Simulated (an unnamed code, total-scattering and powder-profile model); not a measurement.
**A powder scan of BaSc3**

Simulated profile: kinematic lines, pseudo-Voigt shape with a Gaussian part from the instrument and a Lorentzian part 0.9λ/(D cos θ) + 4ε tan θ from the sample; no absorption or asymmetry.

Set-up: Cu Kα1+Kα2 X-rays, λ = 1.5406 Å (Kα1); 10° to 90° in steps of 0.01°; instrument width H² = U tan²θ + V tan θ + W with U = 0.0259, V = -0.00635, W = 0.00942 deg²; strongest peak 30000 counts, Poisson noise, background 5 % of it at low angle. The phase is pure BaSc3. The structure is made up (other elements in a known structure type) and was relaxed with DFT (PBE) in that symmetry; it need not be stable. Peaks picked from the smoothed scan:

```csv
2θ (°),height,FWHM (°)
17.920,38.4,0.112
25.440,29.4,0.131
31.284,100.0,0.148
36.274,45.6,0.163
40.735,13.2,0.181
44.819,9.7,0.188
52.231,24.2,0.213
55.669,5.8,0.235
58.957,3.5,0.260
62.153,24.3,0.162
62.316,12.9,0.044
65.243,6.5,0.174
65.421,3.5,0.057
68.267,2.1,0.176
71.230,3.7,0.182
77.007,2.5,0.179
79.831,2.5,0.195
82.659,1.6,0.206
85.426,6.7,0.205
85.688,3.6,0.088
88.204,6.4,0.198
88.474,3.2,0.102
```

Picked widths are read at half the prominence, so those of peaks with close neighbours or at the end of the range are artefacts. Some picked peaks are Kα2 partners.

**Task.** Index the well-separated peaks and refine the cell.

On cubic axes (1/d² = (h² + k² + l²)/a²) the peaks free of neighbours at other d are 17.920° = 100, 25.440° = 110, 31.284° = 111, 36.274° = 200, 40.735° = 210, 44.819° = 211, 52.231° = 220, 55.669° = 221+300, 58.957° = 310, 62.153° = 311, 65.243° = 222, 68.267° = 320, 71.230° = 321, 77.007° = 400, 79.831° = 410+322, 82.659° = 411+330, 85.426° = 331, 88.204° = 420. Least squares on the picked positions gives a = 4.9495 Å, r.m.s. 0.0072° in 2θ. The other picked peaks are weak, overlap or lie at the end of the range, and are left out of the fit. Where Kα1 and Kα2 aren't resolved the maximum lies above the Kα1 position, which biases the cell low.

The simulation used a = 4.9497 Å in Pm-3m, with microstrain 0.0002; 18 lines above 0.2 % of the strongest lie in the range and 22 maxima were picked. The fitted edges miss the true ones by up to 0.0002 Å.

In the true structure no condition holds for general hkl: the lattice is primitive. The space group sets no further condition on zones or rows. Absences alone leave P23, Pm-3, P432, P-43m and Pm-3m; intensities must choose among them.

Run time: 4.5 s on 4 threads of Arm Neoverse V1, shared host (unnamed code, cell relaxation, PBE, BaSc3, 4 atoms, k-mesh 6×6×6, cutoff 420 eV).

[Logs are printed without paths, hosts, clocks, repeated set-up lines and the standing remarks that a program may print on its own settings, such as how far it seeks lower states.]

[A formula made up here can match a known compound.]
